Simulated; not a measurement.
# Re(0001) + 2 layers Au(111) / 5.0 Å vacuum / Re(0001): current against voltage

Aim: the current through Re(0001) + 2 layers Au(111) / 5.0 Å vacuum / Re(0001) against voltage, with the density solved under bias.

Method: plane-wave DFT, PBE, PAW files; density and current solved under bias between two reservoirs (Landauer), atoms on ideal sites; PAW set soft_1.

## 1. Set-up

The cell holds 24 atoms: 22 Re and 2 Au. Cell: a = 2.761 Å, b = 2.761 Å, c = 68.550 Å, α = 90.0°, β = 90.0°, γ = 120.0°. It derives from Re and Au. Regions: left lead, 13 atoms (11 Re and 2 Au); right lead, 11 atoms (11 Re). Vacuum lies along c.

## 2. The bias sweep

The density is solved on a 8×8 mesh with one point along the slab's normal, since vacuum closes the cell; the transmission takes a finer 18×18 mesh, because tunnelling weighs small parts of the zone. The current is taken at 300 K, and the energy step of 0.036 eV resolves that Fermi function; the density is filled with the wider smearing of 0.1 eV, which the coarser mesh needs. The outer part of each lead acts as a reservoir. Both signs of the bias are run because the two electrodes differ.

File input.yaml:

```yaml
crystal:
  lattice:
    - [2.7608, 0.0, 0.0]
    - [-1.3804, 2.3909229348, 0.0]
    - [0.0, 0.0, 68.5500226244]
  atoms:
    - { symbol: Re, position: [0.3333333333, 0.6666666667, 0.1021152106] }
    - { symbol: Re, position: [0.6666666667, 0.3333333333, 0.1346330701] }
    - { symbol: Re, position: [0.3333333333, 0.6666666667, 0.1671509295] }
    - { symbol: Re, position: [0.6666666667, 0.3333333333, 0.199668789] }
    - { symbol: Re, position: [0.3333333333, 0.6666666667, 0.2321866484] }
    - { symbol: Re, position: [0.6666666667, 0.3333333333, 0.2647045078] }
    - { symbol: Re, position: [0.3333333333, 0.6666666667, 0.2972223673] }
    - { symbol: Re, position: [0.6666666667, 0.3333333333, 0.3297402267] }
    - { symbol: Re, position: [0.3333333333, 0.6666666667, 0.3622580861] }
    - { symbol: Re, position: [0.6666666667, 0.3333333333, 0.3947759456] }
    - { symbol: Re, position: [0.3333333333, 0.6666666667, 0.427293805] }
    - { symbol: Au, position: [0.6666666667, 0.3333333333, 0.4622907428] }
    - { symbol: Au, position: [0.0, 0.0, 0.4997667588] }
    - { symbol: Re, position: [0.3333333333, 0.6666666667, 0.572706195] }
    - { symbol: Re, position: [0.6666666667, 0.3333333333, 0.6052240544] }
    - { symbol: Re, position: [0.3333333333, 0.6666666667, 0.6377419139] }
    - { symbol: Re, position: [0.6666666667, 0.3333333333, 0.6702597733] }
    - { symbol: Re, position: [0.3333333333, 0.6666666667, 0.7027776327] }
    - { symbol: Re, position: [0.6666666667, 0.3333333333, 0.7352954922] }
    - { symbol: Re, position: [0.3333333333, 0.6666666667, 0.7678133516] }
    - { symbol: Re, position: [0.6666666667, 0.3333333333, 0.800331211] }
    - { symbol: Re, position: [0.3333333333, 0.6666666667, 0.8328490705] }
    - { symbol: Re, position: [0.6666666667, 0.3333333333, 0.8653669299] }
    - { symbol: Re, position: [0.3333333333, 0.6666666667, 0.8978847894] }
kpoints:
  mp_grid: { grid: [8, 8, 1] }
hamiltonian:
  xc: pbe
  pseudopotentials: { kind: paw, paw: { folder: soft_1 } }
scf:
  occupations: { method: fermi_dirac, width: 0.1 }
  max_iter: 80
output:
  current_voltage:
    leads: [[4, 6], [17, 19]]
    bias: [0.5, -0.5, 1.0, -1.0]
    kmesh: [18, 18]
    de: 0.036
    electrode_ends: [12, 13]
  write_potential: true
  write_density: true
  volumetric_format: npy
  elf: true
```

The run is started by

```sh
$ dft run input.yaml --threads 4 --pin off --max-ram 15360MiB --backend cpu --events-out ev --progress --plain --runs-dir out
```

Numbers of over 12 decimals in the logs are rounded to 6 here.

Log:

```text
Engine: dft, aarch64-unknown-linux-gnu
Pseudopotentials: kind: paw
Pseudopotential: Re, paw, valence charge 15, recommended cutoff 420 eV (normal), soft_1/Re.paw
Pseudopotential: Au, paw, valence charge 19, recommended cutoff 420 eV (normal), soft_1/Au.paw
Functional definition: PBE
  parameter kappa = 0.804
  parameter beta = 0.066725
  exchange = pbe_x(kappa = kappa, mu = beta*pi^2/3)
  correlation = pbe_c(beta = beta)
Crystal: 24 atoms, lattice volume = 452.489 Å³
Basis set: ecut = 420 eV, 8827 PW (Γ)
Bands: 221, of which v1, the nominal top of the filled ones, is band 184 counted from 1 (183 counted from 0)
Symmetry: 6 space group operations
Space group: P3m1 (ITA 156), of the structure as read, at distance tolerance 7.7e-5 Å
k-points: 10 of 64 (time reversal used)
Non-local potential: Re, projectors of the file, l = 0: 3, l = 1: 2, l = 2: 2, l = 3: 1
Non-local potential: Au, projectors of the file, l = 0: 3, l = 1: 2, l = 2: 2, l = 3: 1
PAW form: soft (Blöchl's): semilocal exchange-correlation on the pseudo side does not see the compensation charge
PAW one-centre angular grid: Re, 590 points (default); XC on 64 Gauss nodes
PAW one-centre angular grid: Au, 590 points (default); XC on 64 Gauss nodes
Initial wavefunctions: pseudopotential atomic-orbital guess
Functional: x = pbe(κ = 0.804, μ = 0.219515), c = pbe(β = 0.066725)
SCF iter   1: F=—  HF=-265439.733629 eV  |F-HF|=—  |Δ(HF+E_count)|=         —  Δρ=1.29e-1  dr2=4.26e3  ethr=3.10e-3  ⟨swp⟩=7.3  Hψ=8699  notcnv=0  defer=4
preconditioner: auto → LDOS  [metal: Δε(μ)=0.027 eV  Ē_g=5.704 eV  σ=0.100 eV  W_gap=0.07  n_scr=86 (ndim 8)  ℏωp=23.2 eV  f_vac=0.180  D(μ)=22.40/eV (n_scr^D=250)  β→1.0]
SCF iter   2: F=—  HF=-265426.259553 eV  |F-HF|=—  |Δ(HF+E_count)|=    1.35e1  Δρ=4.48e-2  dr2=1.35e2  ethr=3.10e-3  ⟨swp⟩=3.1  Hψ=5424  notcnv=0  defer=69
SCF iter   3: F=—  HF=-265424.534350 eV  |F-HF|=—  |Δ(HF+E_count)|=    1.73e0  Δρ=3.20e-2  dr2=1.19e1  ethr=3.10e-3  ⟨swp⟩=3.1  Hψ=5159  notcnv=0  defer=69
SCF iter   4: F=—  HF=-265423.129231 eV  |F-HF|=—  |Δ(HF+E_count)|=    1.41e0  Δρ=6.27e-3  dr2=9.07e0  ethr=3.10e-3  ⟨swp⟩=2.4  Hψ=4539  notcnv=0  defer=81
SCF iter   5: F=—  HF=-265422.972466 eV  |F-HF|=—  |Δ(HF+E_count)|=   1.57e-1  Δρ=4.74e-3  dr2=2.93e0  ethr=2.46e-3  ⟨swp⟩=2.0  Hψ=3193  notcnv=0  defer=78
SCF iter   6: F=—  HF=-265422.924964 eV  |F-HF|=—  |Δ(HF+E_count)|=   4.75e-2  Δρ=2.02e-3  dr2=3.19e-1  ethr=7.97e-4  ⟨swp⟩=2.1  Hψ=3462  notcnv=0  defer=77
SCF iter   7: F=—  HF=-265422.910953 eV  |F-HF|=—  |Δ(HF+E_count)|=   1.40e-2  Δρ=9.97e-4  dr2=2.47e-1  ethr=8.66e-5  ⟨swp⟩=2.8  Hψ=3486  notcnv=0  defer=77
SCF iter   8: F=—  HF=-265422.909841 eV  |F-HF|=—  |Δ(HF+E_count)|=   1.11e-3  Δρ=4.04e-4  dr2=3.72e-2  ethr=6.72e-5  ⟨swp⟩=1.8  Hψ=2548  notcnv=0  defer=77
SCF iter   9: F=—  HF=-265422.909580 eV  |F-HF|=—  |Δ(HF+E_count)|=   2.61e-4  Δρ=9.01e-5  dr2=7.02e-4  ethr=1.01e-5  ⟨swp⟩=1.8  Hψ=2563  notcnv=0  defer=77
SCF iter  10: F=—  HF=-265422.909568 eV  |F-HF|=—  |Δ(HF+E_count)|=   1.21e-5  Δρ=2.98e-5  dr2=4.08e-5  ethr=1.91e-7  ⟨swp⟩=2.3  Hψ=3079  notcnv=0  defer=77
SCF iter  11: F=—  HF=-265422.910144 eV  |F-HF|=—  |Δ(HF+E_count)|=   5.76e-4  Δρ=9.75e-6  dr2=2.34e-6  ethr=1.11e-8  ⟨swp⟩=2.0  Hψ=2987  notcnv=0  defer=77
SCF iter  12: F=—  HF=-265422.910144 eV  |F-HF|=—  |Δ(HF+E_count)|=   3.55e-9  Δρ=3.89e-6  dr2=1.60e-7  ethr=6.36e-10  ⟨swp⟩=2.5  Hψ=3608  notcnv=0  defer=77
SCF iter  13: F=-265422.910144 eV  HF=-265422.910144 eV  |F-HF|=2.75e-8  |Δ(HF+E_count)|=   2.39e-8  Δρ=2.23e-6  dr2=4.26e-8  ethr=2.72e-11  ⟨swp⟩=10.9  Hψ=7213  notcnv=0
SCF 1 converged in 13 iterations: F = -265422.910144 eV  dr2 = 4.26e-8
  greatest PAW one-centre occupation: 1.000 electrons in one spin orbital (limit 2), on the Au atom at site 12 (counted from 0), in its partial waves of l = 0
bias +0 V, iteration  1: dr2 2.34e-1 eV, mean Fermi level 17.7917 eV
bias +0 V, iteration  2: dr2 2.98e-3 eV, mean Fermi level 17.7906 eV
bias +0 V, iteration  3: dr2 1.03e-3 eV, mean Fermi level 17.7917 eV
bias +0 V, iteration  4: dr2 3.74e-5 eV, mean Fermi level 17.7919 eV
bias +0 V, iteration  5: dr2 2.13e-6 eV, mean Fermi level 17.7922 eV
bias +0 V, iteration  6: dr2 2.76e-7 eV, mean Fermi level 17.7923 eV
bias +0 V, iteration  7: dr2 3.28e-8 eV, mean Fermi level 17.7923 eV
bias +0.5 V, iteration  1: dr2 6.89e2 eV, mean Fermi level 17.7997 eV
bias +0.5 V, iteration  2: dr2 1.07e2 eV, mean Fermi level 17.7812 eV
bias +0.5 V, iteration  3: dr2 2.10e0 eV, mean Fermi level 17.7812 eV
bias +0.5 V, iteration  4: dr2 1.03e-2 eV, mean Fermi level 17.7801 eV
bias +0.5 V, iteration  5: dr2 9.06e-4 eV, mean Fermi level 17.7801 eV
bias +0.5 V, iteration  6: dr2 1.50e-4 eV, mean Fermi level 17.7799 eV
bias +0.5 V, iteration  7: dr2 1.23e-5 eV, mean Fermi level 17.7799 eV
bias +0.5 V, iteration  8: dr2 7.48e-7 eV, mean Fermi level 17.7799 eV
bias +0.5 V, iteration  9: dr2 5.29e-8 eV, mean Fermi level 17.7799 eV
bias -0.5 V, iteration  1: dr2 1.02e-1 eV, mean Fermi level 17.8073 eV
bias -0.5 V, iteration  2: dr2 8.67e-3 eV, mean Fermi level 17.8088 eV
bias -0.5 V, iteration  3: dr2 3.41e-4 eV, mean Fermi level 17.8094 eV
bias -0.5 V, iteration  4: dr2 1.24e-5 eV, mean Fermi level 17.8096 eV
bias -0.5 V, iteration  5: dr2 2.21e-6 eV, mean Fermi level 17.8096 eV
bias -0.5 V, iteration  6: dr2 1.75e-7 eV, mean Fermi level 17.8096 eV
bias -0.5 V, iteration  7: dr2 2.27e-8 eV, mean Fermi level 17.8096 eV
bias +1 V, iteration  1: dr2 1.00e0 eV, mean Fermi level 17.7621 eV
[...]
bias -1 V, iteration  2: dr2 1.43e-1 eV, mean Fermi level 17.8263 eV
bias -1 V, iteration  3: dr2 5.24e-3 eV, mean Fermi level 17.8272 eV
bias -1 V, iteration  4: dr2 9.72e-4 eV, mean Fermi level 17.8276 eV
bias -1 V, iteration  5: dr2 2.41e-4 eV, mean Fermi level 17.8276 eV
bias -1 V, iteration  6: dr2 5.33e-5 eV, mean Fermi level 17.8277 eV
bias -1 V, iteration  7: dr2 2.20e-6 eV, mean Fermi level 17.8278 eV
bias -1 V, iteration  8: dr2 1.35e-7 eV, mean Fermi level 17.8278 eV
bias -1 V, iteration  9: dr2 1.80e-8 eV, mean Fermi level 17.8278 eV
transmission: 174 of 1739 steps passed
transmission: 348 of 1739 steps passed
[...]
transmission: 1776 of 1776 steps passed
WARN: The output density's exchange-correlation potential varies sharply where the density is thin. Do not read a vacuum level from v_tot or v_xc, or from such a field of the output density. On a cell that repeats whose density bears no net charge and no dipole along the vacuum's axis use v_es (v_loc + v_h of the components); under efield.dipole_correction with no amplitude use v_es + v_field, which holds any externa [...]
SCF converged after 13 iterations
Free energy (F): -265422.910144 eV
Harris-Foulkes:  -265422.910144 eV  (|F-HF|=2.75e-8)
Internal energy: -265422.194584 eV  (E = F + TS)
E sigma→0 (E₀):  -265422.552364 eV
Entropy (-TS):   -0.715560 eV (-29.815 meV/atom)
Fermi energy:    17.785120 eV
--- Per-component energies (eV) ---
  E_band       = -4153.106212
  E_kinetic    = 12651.588942
  E_local      = -565762.098128  (includes V_loc(G=0)·N_el)
  E_nonlocal   = 1960.910827
  E_hartree    = 279010.485431
  E_xc         = -8270.369690
  E_vxc        = -6898.983568  (∫ρ·V_xc dr)
  E_paw        = -210963.808877  (= ΣΔE_a)
  E_vpaw       = -4125.503845  (= ΣTr[D̂ρ^β])
  E_aug_tail   = 0.004280  (compensation charges beyond the density's cutoff)
  E_ewald      = 225951.092631
  E_smearing   = -0.715560  (= −TS)
  E_closure    = 0.000000  (closes the sum)
  Σ components = -265422.910144   (vs F -265422.910144, Δ=0.00e0)
--- Band table (eV; the first three rows and the last of 10) ---
  k-point 0: bands = [... 180 lower, 16.7028, 16.7127, 16.7127, 16.8565, 16.8565, 16.8601, 16.8601, 16.9552, ... 33 higher]
  k-point 1: bands = [... 180 lower, 16.8443, 16.8490, 16.8659, 16.9366, 16.9881, 17.0013, 17.0064, 17.0439, ... 33 higher]
  k-point 2: bands = [... 180 lower, 17.1509, 17.3904, 17.4019, 17.4514, 17.6684, 17.6817, 17.9646, 17.9808, ... 33 higher]
  k-point 9: bands = [... 180 lower, 17.7344, 17.7436, 17.9380, 17.9436, 18.3171, 18.3175, 18.9011, 18.9105, ... 33 higher]
--- Current–voltage curve ---
  leads      : [4, 6] from 7.00 to 29.29 and [17, 19] from 39.26 to 61.55 Å, reservoirs outside 21.19 and 47.36
  electrodes : end at 34.26 and 39.26 Å
  density    : 332 bands, filled at a thermal energy of 1.000e-1 eV; current at 300 K
  bias (V)   current (A)   every other point   every other energy   edges, levels   drop (V)   electrons moved   misfit (meV)   iterations
        +0      0.0000e0            0.0000e0             0.0000e0        0.0000e0     +0.000            0.00e0          103.2   7
      +0.5     1.1224e-6           7.0897e-7            1.1153e-6       2.7547e-8     +0.486           4.91e-3           96.7   9
      -0.5    -1.4211e-6          -1.2734e-6           -1.4215e-6       1.5197e-8     -0.480          -5.54e-3          108.3   7
        +1     2.7090e-6           2.1752e-6            2.7083e-6       3.5441e-8     +0.944           4.72e-3           74.3   15
        -1    -4.3485e-6          -3.0458e-6           -4.3264e-6       1.9698e-8     -0.947          -8.57e-3          116.5   9
  At 0 V the conductance is 2.6016e-6 S, 3.9414e13 S/m².
```

The job ended after 17 min (4 threads of Arm Neoverse V2, shared host; peak memory 4 GiB).

Reading the cycles: dr2 is the Hartree energy of the density residual (eV), the measure of convergence; HF is the Harris–Foulkes estimate of the energy, which meets the free energy F at convergence.

This step gave:

```
free energy                               : -265422.9101 eV
energy at zero smearing                   : -265422.5524 eV
Fermi energy                              : 17.79 eV
conductance at 0 V                        : 3.94e13 S/m²
conductance at 0 V per cell               : 0.03358 G₀
current at 0.5 V                          : 1.12e-6 A
voltage drop at 0.5 V                     : 0.4860 V
current at -0.5 V                         : -1.42e-6 A
voltage drop at -0.5 V                    : -0.4799 V
current at 1 V                            : 2.71e-6 A
voltage drop at 1 V                       : 0.9437 V
current at -1 V                           : -4.35e-6 A
voltage drop at -1 V                      : -0.9467 V
cell area                                 : 6.601 Å²
I/V at the lowest positive bias, per cell : 0.02897 G₀
```

Cell area 6.601 Å². Table of current through one cell, I by bias:

| bias (V) | current through one cell, I (μA) |
| --- | --- |
| -1.000 | -4.35 |
| -0.500 | -1.42 |
| 0.000 | 0 |
| 0.500 | 1.12 |
| 1.000 | 2.71 |

Curves for up to five of the biases; the window between the two Fermi levels is ±V/2. The transmission per spin, zone mean by energy, zero at the mean Fermi level; read off at these points:

| energy (eV) | 0 V | 0.5 V | -0.5 V | 1 V | -1 V |
| --- | --- | --- | --- | --- | --- |
| -0.792 | - | - | - | 0.0319 | 0.0358 |
| -0.684 | - | - | - | 0.0296 | 0.0310 |
| -0.576 | - | - | - | 0.0275 | 0.0461 |
| -0.468 | - | 0.0502 | 0.0168 | 0.00670 | 0.0203 |
| -0.324 | - | 0.0431 | 0.0262 | 0.0249 | 0.0608 |
| -0.216 | 0.0188 | 0.0148 | 0.0291 | 0.0285 | 0.0518 |
| -0.108 | 0.0299 | 0.0138 | 0.0487 | 0.0511 | 0.0669 |
| -0.072 | 0.0580 | 0.0123 | 0.0468 | 0.0435 | 0.0703 |
| 0.000 | 0.0321 | 0.0137 | 0.0373 | 0.0530 | 0.0747 |
| 0.108 | 0.0548 | 0.0453 | 0.0434 | 0.0342 | 0.0746 |
| 0.216 | 0.0588 | 0.0251 | 0.0231 | 0.0284 | 0.0472 |
| 0.324 | - | 0.0631 | 0.0407 | 0.0504 | 0.0716 |
| 0.468 | - | 0.0503 | 0.0555 | 0.0197 | 0.0373 |
| 0.576 | - | - | - | 0.0529 | 0.0551 |
| 0.684 | - | - | - | 0.0562 | 0.0776 |
| 0.792 | - | - | - | 0.0437 | 0.0477 |

Open channels of the leads at 0 V, zone mean against energy, zero at the Fermi level:

| energy (eV) | channels left | channels right |
| --- | --- | --- |
| -0.288 | 1.42 | 1.38 |
| -0.252 | 1.33 | 1.33 |
| -0.216 | 1.46 | 1.49 |
| -0.180 | 1.41 | 1.41 |
| -0.144 | 1.41 | 1.41 |
| -0.108 | 1.30 | 1.30 |
| -0.072 | 1.34 | 1.32 |
| -0.036 | 1.30 | 1.28 |
| 0.000 | 1.28 | 1.33 |
| 0.036 | 1.33 | 1.33 |
| 0.072 | 1.39 | 1.31 |
| 0.108 | 1.26 | 1.30 |
| 0.144 | 1.26 | 1.30 |
| 0.180 | 1.31 | 1.33 |
| 0.216 | 1.34 | 1.38 |
| 0.252 | 1.38 | 1.32 |
| 0.288 | 1.38 | 1.38 |

The Hartree potential energy less that at 0 V, planar mean by z:

| z (Å) | 0.5 V (eV) | -0.5 V (eV) | 1 V (eV) | -1 V (eV) |
| --- | --- | --- | --- | --- |
| 0.0 | -0.0147 | 0.0153 | -0.0279 | 0.0295 |
| 2.5 | 0.107 | -0.106 | 0.217 | -0.213 |
| 5.0 | 0.221 | -0.217 | 0.443 | -0.434 |
| 7.5 | 0.237 | -0.233 | 0.477 | -0.464 |
| 10.0 | 0.238 | -0.233 | 0.477 | -0.464 |
| 12.5 | 0.237 | -0.232 | 0.475 | -0.463 |
| 15.0 | 0.235 | -0.230 | 0.472 | -0.459 |
| 17.5 | 0.233 | -0.227 | 0.465 | -0.452 |
| 20.0 | 0.232 | -0.228 | 0.464 | -0.450 |
| 22.5 | 0.232 | -0.223 | 0.460 | -0.453 |
| 25.0 | 0.230 | -0.226 | 0.435 | -0.436 |
| 27.5 | 0.227 | -0.218 | 0.400 | -0.445 |
| 30.0 | 0.219 | -0.221 | 0.356 | -0.418 |
| 32.5 | 0.192 | -0.211 | 0.310 | -0.382 |
| 35.0 | 0.148 | -0.190 | 0.207 | -0.323 |
| 37.5 | -0.149 | 0.130 | -0.146 | 0.196 |
| 40.0 | -0.252 | 0.252 | -0.466 | 0.490 |
| 42.5 | -0.247 | 0.246 | -0.425 | 0.470 |
| 45.0 | -0.254 | 0.254 | -0.478 | 0.497 |
| 47.5 | -0.256 | 0.256 | -0.496 | 0.505 |
| 50.0 | -0.258 | 0.260 | -0.506 | 0.513 |
| 52.5 | -0.260 | 0.264 | -0.516 | 0.527 |
| 55.0 | -0.262 | 0.266 | -0.521 | 0.533 |
| 57.5 | -0.262 | 0.267 | -0.521 | 0.535 |
| 60.0 | -0.262 | 0.267 | -0.522 | 0.535 |
| 62.5 | -0.263 | 0.268 | -0.525 | 0.537 |
| 65.0 | -0.187 | 0.188 | -0.372 | 0.375 |
| 67.5 | -0.0660 | 0.0665 | -0.130 | 0.132 |

Electrostatic potential energy in the ca plane at fractional y = 0.333, with atoms of Re and Au within 0.2 Å of it. With pseudopotentials it is smooth inside the atoms' cores, unlike the true potential.

Values in eV, 5 rows by 16 columns, each cell a mean:
```
-33  11  12  13 -30  -8  14  14   5 -23  11  15  16  22  23  22
-48   7  17  11 -45 -22  17  18  -3 -32   5  19  20  22  23  22
-32  11  11  13 -29  -7  13  13   5 -22  11  15  16  22  23  21
  9  14  -7  13   9  14   2   1  16  10  18   4   5  22  23  20
  9  14  -7  13  10  14   2   1  16  10  18   4   5  21  23  20
```
Columns run along c (16.0 Å, from fractional 0.33 to 0.56 of the cell; values clipped at the 3rd and 97th percentile), rows up along a (2.8 Å). Atoms in or near the plane, at fractional coordinates: Re at (0.33, 0.67), Re at (0.39, 0.67), Au at (0.46, 0.67).

ELF in the ca plane at fractional y = 0.333, with atoms of Re and Au within 0.2 Å of it. It is the smooth field of the valence electrons, not physical close to the nuclei.

Values, 5 rows by 16 columns, each cell a mean:
```
0.60 0.34 0.29 0.34 0.57 0.42 0.34 0.30 0.35 0.52 0.26 0.24 0.25 0.12 0.04 0.31
0.61 0.38 0.38 0.37 0.60 0.50 0.39 0.39 0.38 0.67 0.31 0.21 0.22 0.10 0.04 0.39
0.59 0.34 0.30 0.34 0.56 0.42 0.34 0.30 0.35 0.51 0.25 0.24 0.25 0.12 0.04 0.30
0.32 0.31 0.37 0.30 0.32 0.33 0.31 0.31 0.24 0.29 0.19 0.34 0.34 0.16 0.03 0.18
0.31 0.30 0.36 0.30 0.32 0.33 0.30 0.30 0.24 0.29 0.19 0.34 0.35 0.16 0.03 0.18
```
Columns run along c (16.0 Å, from fractional 0.33 to 0.56 of the cell), rows up along a (2.8 Å). Atoms in or near the plane, at fractional coordinates: Re at (0.33, 0.67), Re at (0.39, 0.67), Au at (0.46, 0.67).

Valence density in the ca plane at fractional y = 0.333, with atoms of Re and Au within 0.2 Å of it. It is the smooth field of the valence electrons, not physical close to the nuclei.

Ten steps, logarithmic in the rise over the least value, from '0' (0 e/Å³) to '9' (13 e/Å³), each cell a mean:
```
76532333323567533333322467753223332100000001
88643222234688753222222589974212222100000001
88743222234788753222223589984212221100000001
88643233233688743233222579974212222100000001
66432344323466532334322356642223433100000001
33323455432333322345422233322124554210000001
33223455432233222355432222221124664210000001
44322344332344322345422234432124554210000001
```
Columns run along c (16.0 Å, from fractional 0.33 to 0.56 of the cell), rows up along a (2.8 Å). Atoms in or near the plane, at fractional coordinates: Re at (0.33, 0.67), Re at (0.39, 0.67), Au at (0.46, 0.67).

The biased cycles converged, and the potential of a lead differs from one period to the next by at most 116 meV, more than the few hundredths of an eV wanted.

By hand: at 1 V the transmission averages 0.0345 per spin between −V/2 and V/2, so I ≈ G0 T V = 7.748×10⁻⁵ S × 0.0345 × 1 V = 2.7e-6 A, against 2.7e-6 A from the program's sum.

## 3. Differences of the sweep

This step: plane-wave DFT, PBE, PAW files; density and current solved under bias between two reservoirs (Landauer), differences of the sweep; PAW set soft_1.

dI/dV by differences against bias:

| bias (V) | dI/dV by differences (G0 a cell) |
| --- | --- |
| -0.750 | 0.0756 |
| -0.250 | 0.0367 |
| 0.250 | 0.0290 |
| 0.750 | 0.0410 |

Rectification, by row:

| \|V\| (V) | I(+V) / \|I(-V)\| |
| --- | --- |
| 0.5 | 0.7898 |
| 1 | 0.623 |

## 4. Outcome

```json
{
  "conductance at 0 V": "3.9e13 S/m²",
  "current density at -1 V": "-6.59e13 A/m²",
  "current density at -0.5 V": "-2.15e13 A/m²",
  "current density at 0.5 V": "1.70e13 A/m²",
  "current density at 1 V": "4.10e13 A/m²",
  "voltage drop at 1 V": "0.944 V"
}
```

In words: The junction passes 4.1e13 A/m² at 1 V and has a conductance of 3.9e13 S/m² at 0 V. With 0.034 G0 per surface cell the junction is in the tunnelling regime. 94.4 % of the bias falls between the cuts in the two leads at 1 V, the rest at the reservoirs. From 0.5 to 1 V in size, I/V changes by a factor of 1.2 on the positive branch (superlinear) and 1.5 on the negative one (superlinear). The leads' potential fails to repeat by up to 116 meV, more than the few hundredths of an eV wanted. On every other k-point the current differs by up to 37 % (at 0.5 V), so the mesh isn't converged. Spin-orbit coupling is left out, which matters for Au and Re. Au(111) is compressed by 4.3 % in plane to fit Re(0001), at its own atomic volume.

[Logs are printed without paths, hosts, clocks, repeated set-up lines and the standing remarks that a program may print on its own settings, such as how far it seeks lower states.]

[Hosts, paths, dates, database ids (printed as entryN), source tags and the programs' standing remarks are cut or masked in the printed files.]
